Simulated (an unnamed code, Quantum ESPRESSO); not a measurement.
# Pt chain with one P atom in line: ballistic transmission, part 2 of 4

How well does the junction conduct in the ballistic limit? It is: Pt chain with one P atom in line.

Quantum ESPRESSO 7.5; plane-wave DFT, PBE, GBRV ultrasoft pseudopotentials; cross-check by the unnamed code with PAW datasets.

So far. Step 2 (SCF with pw.x): The run needed 20 iterations to bring the estimated error under 1e-07 Ry; the largest force on any atom, held or free, is 2.18 eV/Å.

**3. The open system**

Level of this step: transmission by pwcond, lead and junction from one cell; plane-wave DFT, PBE, GBRV ultrasoft pseudopotentials (Quantum ESPRESSO).

prefixt takes both regions from one run: the lead from 0 to bdl, the scattering region from bdl to bds (units of alat). ikind = 1 puts the same lead on both sides. The program's T_tot counts both spins in a run without spin; the tables below give T per spin.

cond.in reads:

```
&inputcond
  outdir = './out'
  prefixt = 'scf'
  tran_file = 'cond.dat'
  bdl = 0.6400000000
  bds = 4.7498400000
  ikind = 1
  ewind = 4.0
  epsproj = 1e-05
  nz1 = 7
  energy0 = 2.0
  denergy = -0.1
/
1
  0.00000000 0.00000000 1.00000000
41
```

Started as:

```sh
$ OMP_NUM_THREADS=1 mpirun -n 4 pwcond.x -in cond.in > cond.out
```

Log:

```text
[banner, memory and clock lines left out]
Program PWCOND v.7.5 starts

          URL

     ./out/scf.save/

     IMPORTANT: XC functional enforced from input :
     Exchange-correlation= PBE
                           (   1   4   3   4   0   0   0)
     Any further DFT definition will be discarded
     Please, verify this is what you really want

     negative rho (up, down):  2.512E+00 0.000E+00
     Reading collected, re-writing distributed wavefunctions

===== INPUT FILE containing all the regions =====

     GEOMETRY:

     lattice parameter (alat)  =      14.1729  a.u.
     the volume                =   13522.5742 (a.u.)^3
     the cross section         =     200.8724 (a.u.)^2
     l of the unit cell        =       4.7498 (alat)
     number of atoms/cell      =           15
     number of atomic types    =            2

     crystal axes: (cart. coord. in units of alat)
               a(1) = (  1.0000  0.0000  0.0000 )
               a(2) = (  0.0000  1.0000  0.0000 )
               a(3) = (  0.0000  0.0000  4.7498 )

   Cartesian axes

     site n.     atom                  positions (alat units)
          1        Pt     tau(  1)=(  0.5000  0.5000  4.7498  )
          2        Pt     tau(  2)=(  0.5000  0.5000  0.3200  )
          3        Pt     tau(  3)=(  0.5000  0.5000  0.6400  )
          4        Pt     tau(  4)=(  0.5000  0.5000  0.9600  )
          5        Pt     tau(  5)=(  0.5000  0.5000  1.2800  )
          6        Pt     tau(  6)=(  0.5000  0.5000  1.6000  )
          7        Pt     tau(  7)=(  0.5000  0.5000  1.9200  )
          8        P      tau(  8)=(  0.5000  0.5000  2.2149  )
          9        Pt     tau(  9)=(  0.5000  0.5000  2.5098  )
         10        Pt     tau( 10)=(  0.5000  0.5000  2.8298  )
         11        Pt     tau( 11)=(  0.5000  0.5000  3.1498  )
         12        Pt     tau( 12)=(  0.5000  0.5000  3.4698  )
         13        Pt     tau( 13)=(  0.5000  0.5000  3.7898  )
         14        Pt     tau( 14)=(  0.5000  0.5000  4.1098  )
         15        Pt     tau( 15)=(  0.5000  0.5000  4.4298  )

     nr1s                      =           54
     nr2s                      =           54
     nr3s                      =          250
     nr1sx                     =           54
     nr2sx                     =           54
     nr3sx                     =          250
     nr1                       =           60
     nr2                       =           60
     nr3                       =          288
     nr1x                      =           60
     nr2x                      =           60
     nr3x                      =          288

 _______________________________
  Radii of nonlocal spheres:

     type       ibeta     ang. mom.          radius (alat units)
       Pt         1         0                    0.1753
       Pt         2         0                    0.1753
       Pt         3         1                    0.1753
       Pt         4         1                    0.1753
       Pt         5         2                    0.1753
       Pt         6         2                    0.1753
       P          1         0                    0.1062
       P          2         0                    0.1062
       P          3         1                    0.1062
       P          4         1                    0.1062
       P          5         2                    0.1062
       P          6         2                    0.1062
----- General information -----

--- T calc. with identical leads (ikind=1) ---

     nrx                       =           54
     nry                       =           54
     nz1                       =            7

     energy0               =         2.0E+00
     denergy               =        -1.0E-01
     nenergy               =         41
     ecut2d                =         3.4E+01
     ewind                 =         4.0E+00
     epsproj               =         1.0E-05

     number of k_|| points=    1
                       cryst. coord.
        k(    1) = (   0.0000000   0.0000000), wk =   1.0000000
----- Information about left/right lead -----

     nocros                   =           18
     noins                    =           18
     norb                     =           54
     norbf                    =          252
     nrz                      =           34

      iorb      type   ibeta   ang. mom.   m       position (alat)
        1        1       1        0        1   taunew(   1)=(  0.5000  0.5000  0.0000)
        2        1       2        0        1   taunew(   2)=(  0.5000  0.5000  0.0000)
        3        1       3        1        1   taunew(   3)=(  0.5000  0.5000  0.0000)
        4        1       3        1        2   taunew(   4)=(  0.5000  0.5000  0.0000)
        5        1       3        1        3   taunew(   5)=(  0.5000  0.5000  0.0000)
        6        1       4        1        1   taunew(   6)=(  0.5000  0.5000  0.0000)
        7        1       4        1        2   taunew(   7)=(  0.5000  0.5000  0.0000)
        8        1       4        1        3   taunew(   8)=(  0.5000  0.5000  0.0000)
        9        1       5        2        1   taunew(   9)=(  0.5000  0.5000  0.0000)
       10        1       5        2        2   taunew(  10)=(  0.5000  0.5000  0.0000)
       11        1       5        2        3   taunew(  11)=(  0.5000  0.5000  0.0000)
       12        1       5        2        4   taunew(  12)=(  0.5000  0.5000  0.0000)
       13        1       5        2        5   taunew(  13)=(  0.5000  0.5000  0.0000)
       14        1       6        2        1   taunew(  14)=(  0.5000  0.5000  0.0000)
       15        1       6        2        2   taunew(  15)=(  0.5000  0.5000  0.0000)
       16        1       6        2        3   taunew(  16)=(  0.5000  0.5000  0.0000)
       17        1       6        2        4   taunew(  17)=(  0.5000  0.5000  0.0000)
       18        1       6        2        5   taunew(  18)=(  0.5000  0.5000  0.0000)
       19        1       1        0        1   taunew(  19)=(  0.5000  0.5000  0.3200)
       20        1       2        0        1   taunew(  20)=(  0.5000  0.5000  0.3200)
       21        1       3        1        1   taunew(  21)=(  0.5000  0.5000  0.3200)
       22        1       3        1        2   taunew(  22)=(  0.5000  0.5000  0.3200)
       23        1       3        1        3   taunew(  23)=(  0.5000  0.5000  0.3200)
       24        1       4        1        1   taunew(  24)=(  0.5000  0.5000  0.3200)
       25        1       4        1        2   taunew(  25)=(  0.5000  0.5000  0.3200)
       26        1       4        1        3   taunew(  26)=(  0.5000  0.5000  0.3200)
       27        1       5        2        1   taunew(  27)=(  0.5000  0.5000  0.3200)
[...]
240        1       4        1        1   taunew( 240)=(  0.5000  0.5000  4.1098)
      241        1       4        1        2   taunew( 241)=(  0.5000  0.5000  4.1098)
      242        1       4        1        3   taunew( 242)=(  0.5000  0.5000  4.1098)
      243        1       5        2        1   taunew( 243)=(  0.5000  0.5000  4.1098)
      244        1       5        2        2   taunew( 244)=(  0.5000  0.5000  4.1098)
      245        1       5        2        3   taunew( 245)=(  0.5000  0.5000  4.1098)
      246        1       5        2        4   taunew( 246)=(  0.5000  0.5000  4.1098)
      247        1       5        2        5   taunew( 247)=(  0.5000  0.5000  4.1098)
      248        1       6        2        1   taunew( 248)=(  0.5000  0.5000  4.1098)
      249        1       6        2        2   taunew( 249)=(  0.5000  0.5000  4.1098)
      250        1       6        2        3   taunew( 250)=(  0.5000  0.5000  4.1098)
      251        1       6        2        4   taunew( 251)=(  0.5000  0.5000  4.1098)
      252        1       6        2        5   taunew( 252)=(  0.5000  0.5000  4.1098)
 ngper, shell number =          545          70
 ngper, n2d =          545         146
---  E-Ef =    2.0000000  k =    0.0000000   0.0000000
---  ie =          1  ik =          1
 Nchannels of the left tip =            1
 Right moving states:
   k1(2pi/a)   k2(2pi/a)   E-Ef (eV)
  -0.2480430  -0.0000130   2.0000000
 Left moving states:
   k1(2pi/a)   k2(2pi/a)   E-Ef (eV)
   0.2480430  -0.0000130   2.0000000

 to transmit
 Band j to band i transmissions and reflections:
    j         i     |T_ij|^2    |R_ij|^2

    1 -->     1     0.56116     0.43884
   Total T_j, R_j =    0.56116  0.43884

E-Ef(ev), T(x2 spins) =    2.0000000   1.1223128
---  E-Ef =    1.9000000  k =    0.0000000   0.0000000
---  ie =          2  ik =          1
 Nchannels of the left tip =            1
 Right moving states:
   k1(2pi/a)   k2(2pi/a)   E-Ef (eV)
  -0.2545412  -0.0000131   1.9000000
 Left moving states:
   k1(2pi/a)   k2(2pi/a)   E-Ef (eV)
   0.2545412  -0.0000131   1.9000000

 to transmit
 Band j to band i transmissions and reflections:
    j         i     |T_ij|^2    |R_ij|^2

    1 -->     1     0.56491     0.43509
   Total T_j, R_j =    0.56491  0.43509

E-Ef(ev), T(x2 spins) =    1.9000000   1.1298288
---  E-Ef =    1.8000000  k =    0.0000000   0.0000000
---  ie =          3  ik =          1
 Nchannels of the left tip =            1
 Right moving states:
   k1(2pi/a)   k2(2pi/a)   E-Ef (eV)
  -0.2610978  -0.0000131   1.8000000
 Left moving states:
   k1(2pi/a)   k2(2pi/a)   E-Ef (eV)
   0.2610978  -0.0000131   1.8000000

 to transmit
 Band j to band i transmissions and reflections:
    j         i     |T_ij|^2    |R_ij|^2

    1 -->     1     0.56857     0.43143
   Total T_j, R_j =    0.56857  0.43143

E-Ef(ev), T(x2 spins) =    1.8000000   1.1371313
[... further energies and points left out ...]
---  E-Ef =   -1.8000000  k =    0.0000000   0.0000000
---  ie =         39  ik =          1
 Nchannels of the left tip =            3
 Right moving states:
   k1(2pi/a)   k2(2pi/a)   E-Ef (eV)
  -0.4288301  -0.0000117  -1.8000000
  -0.4598845  -0.0000038  -1.8000000
  -0.4598845  -0.0000038  -1.8000000
 Left moving states:
   k1(2pi/a)   k2(2pi/a)   E-Ef (eV)
   0.4288299  -0.0000117  -1.8000000
   0.4598845  -0.0000038  -1.8000000
   0.4598845  -0.0000038  -1.8000000

 to transmit
 Band j to band i transmissions and reflections:
    j         i     |T_ij|^2    |R_ij|^2

    1 -->     1     0.98725     0.01276
    1 -->     2     0.00000     0.00000
    1 -->     3     0.00000     0.00000
   Total T_j, R_j =    0.98725  0.01276

    2 -->     1     0.00000     0.00000
    2 -->     2     0.60664     0.00085
    2 -->     3     0.00000     0.39251
   Total T_j, R_j =    0.60664  0.39336

    3 -->     1     0.00000     0.00000
    3 -->     2     0.00000     0.39251
    3 -->     3     0.60664     0.00085
   Total T_j, R_j =    0.60664  0.39336

E-Ef(ev), T(x2 spins) =   -1.8000000   4.4010713
---  E-Ef =   -1.9000000  k =    0.0000000   0.0000000
---  ie =         40  ik =          1
 Nchannels of the left tip =            3
 Right moving states:
   k1(2pi/a)   k2(2pi/a)   E-Ef (eV)
  -0.4367066  -0.0000120  -1.9000000
  -0.4750111  -0.0000037  -1.9000000
  -0.4750111  -0.0000037  -1.9000000
 Left moving states:
   k1(2pi/a)   k2(2pi/a)   E-Ef (eV)
   0.4367065  -0.0000120  -1.9000000
   0.4750111  -0.0000037  -1.9000000
   0.4750111  -0.0000037  -1.9000000

 to transmit
 Band j to band i transmissions and reflections:
    j         i     |T_ij|^2    |R_ij|^2

    1 -->     1     0.98051     0.01949
    1 -->     2     0.00000     0.00000
    1 -->     3     0.00000     0.00000
   Total T_j, R_j =    0.98051  0.01949

    2 -->     1     0.00000     0.00000
    2 -->     2     0.62287     0.00045
    2 -->     3     0.00000     0.37668
   Total T_j, R_j =    0.62287  0.37713

    3 -->     1     0.00000     0.00000
    3 -->     2     0.00000     0.37668
    3 -->     3     0.62287     0.00045
   Total T_j, R_j =    0.62287  0.37713

E-Ef(ev), T(x2 spins) =   -1.9000000   4.4524948
---  E-Ef =   -2.0000000  k =    0.0000000   0.0000000
---  ie =         41  ik =          1
 Nchannels of the left tip =            3
 Right moving states:
   k1(2pi/a)   k2(2pi/a)   E-Ef (eV)
  -0.4444933  -0.0000122  -2.0000000
  -0.4904378  -0.0000037  -2.0000000
  -0.4904378  -0.0000037  -2.0000000
 Left moving states:
   k1(2pi/a)   k2(2pi/a)   E-Ef (eV)
   0.4444931  -0.0000122  -2.0000000
   0.4904379  -0.0000037  -2.0000000
   0.4904379  -0.0000037  -2.0000000

 to transmit
 Band j to band i transmissions and reflections:
    j         i     |T_ij|^2    |R_ij|^2

    1 -->     1     0.97317     0.02684
    1 -->     2     0.00000     0.00000
    1 -->     3     0.00000     0.00000
   Total T_j, R_j =    0.97317  0.02684

    2 -->     1     0.00000     0.00000
    2 -->     2     0.65735     0.00021
    2 -->     3     0.00000     0.34244
   Total T_j, R_j =    0.65735  0.34265

    3 -->     1     0.00000     0.00000
    3 -->     2     0.00000     0.34244
    3 -->     3     0.65735     0.00021
   Total T_j, R_j =    0.65735  0.34265

E-Ef(ev), T(x2 spins) =   -2.0000000   4.5757160
   T_tot     2.00000      0.11223E+01
   T_tot     1.90000      0.11298E+01
   T_tot     1.80000      0.11371E+01
   T_tot     1.70000      0.11443E+01
   T_tot     1.60000      0.11514E+01
   T_tot     1.50000      0.11587E+01
   T_tot     1.40000      0.11663E+01
   T_tot     1.30000      0.11746E+01
   T_tot     1.20000      0.11841E+01
   T_tot     1.10000      0.11954E+01
   T_tot     1.00000      0.12096E+01
   T_tot     0.90000      0.12282E+01
   T_tot     0.80000      0.12533E+01
   T_tot     0.70000      0.19116E+01
   T_tot     0.60000      0.24563E+01
   T_tot     0.50000      0.30101E+01
   T_tot     0.40000      0.35942E+01
   T_tot     0.30000      0.42626E+01
   T_tot     0.20000      0.45530E+01
   T_tot     0.10000      0.46574E+01
   T_tot    -0.00000      0.46523E+01
   T_tot    -0.10000      0.46233E+01
   T_tot    -0.20000      0.45590E+01
   T_tot    -0.30000      0.44742E+01
   T_tot    -0.40000      0.44002E+01
   T_tot    -0.50000      0.43468E+01
   T_tot    -0.60000      0.44120E+01
   T_tot    -0.70000      0.44442E+01
   T_tot    -0.80000      0.44883E+01
   T_tot    -0.90000      0.45328E+01
   T_tot    -1.00000      0.45360E+01
   T_tot    -1.10000      0.45314E+01
   T_tot    -1.20000      0.44786E+01
   T_tot    -1.30000      0.44397E+01
   T_tot    -1.40000      0.44122E+01
   T_tot    -1.50000      0.43852E+01
   T_tot    -1.60000      0.43770E+01
   T_tot    -1.70000      0.43778E+01
   T_tot    -1.80000      0.44011E+01
   T_tot    -1.90000      0.44525E+01
   T_tot    -2.00000      0.45757E+01

Note: The following floating-point exceptions are signalling: IEEE_UNDERFLOW_FLAG
Note: The following floating-point exceptions are signalling: IEEE_UNDERFLOW_FLAG
Note: The following floating-point exceptions are signalling: IEEE_UNDERFLOW_FLAG
Note: The following floating-point exceptions are signalling: IEEE_UNDERFLOW_FLAG
```

Numbers from this step:

```
lead channels at the Fermi level, one spin : 4
transmission at the Fermi level, one spin  : 2.326
conductance                                : 2.326 G₀
```

Per spin. Open channels against energy, zero at the Fermi level:

| energy (eV) | open channels |
| --- | --- |
| -2.00 | 3 |
| -1.90 | 3 |
| -1.80 | 3 |
| -1.70 | 3 |
| -1.60 | 3 |
| -1.50 | 4 |
| -1.40 | 6 |
| -1.20 | 6 |
| -1.10 | 6 |
| -1.00 | 6 |
| -0.90 | 6 |
| -0.80 | 6 |
| -0.70 | 6 |
| -0.60 | 6 |
| -0.50 | 6 |
| -0.40 | 4 |
| -0.30 | 4 |
| -0.20 | 4 |
| -0.10 | 4 |
| 0.00 | 4 |
| 0.10 | 4 |
| 0.20 | 4 |
| 0.30 | 4 |
| 0.40 | 3 |
| 0.50 | 3 |
| 0.60 | 3 |
| 0.70 | 3 |
| 0.80 | 1 |
| 0.90 | 1 |
| 1.00 | 1 |
| 1.10 | 1 |
| 1.20 | 1 |
| 1.40 | 1 |
| 1.50 | 1 |
| 1.60 | 1 |
| 1.70 | 1 |
| 1.80 | 1 |
| 1.90 | 1 |
| 2.00 | 1 |

Per spin. The transmission by energy, zero at the Fermi level:

energy (eV), transmission and a bar from the least value:
```
    -2.00       2.29 #############################
    -1.80       2.20 ############################
    -1.60       2.19 ############################
    -1.40       2.21 ############################
    -1.20       2.24 ############################
    -1.00       2.27 #############################
    -0.90       2.27 #############################
    -0.70       2.22 ############################
    -0.50       2.17 ###########################
    -0.30       2.24 ############################
    -0.10       2.31 ##############################
     0.00       2.33 ##############################
     0.10       2.33 ##############################
     0.30       2.13 ###########################
     0.50       1.51 ################
     0.70       0.96 #######
     0.90       0.61 #
     1.00       0.60 #
     1.20       0.59 #
     1.40       0.58 
     1.60       0.58 
     1.80       0.57 
     2.00       0.56
```

The run is unpolarised; a magnetic state was not tried, may lie lower and would change T.

At no point does T exceed the number of channels.

(Continued in part 3 of 4.)

[Logs are printed without paths, hosts, clocks, repeated set-up lines and the standing remarks that a program may print on its own settings, such as how far it seeks lower states.]

[Hosts, paths, dates, database ids (printed as entryN), source tags and the programs' standing remarks are cut or masked in the printed files.]

[Maps of the electrostatic potential energy from the unnamed code leave out the sawtooth potential of an applied field or a dipole correction, so their vacuum need not be flat; planar profiles and work functions include it.]
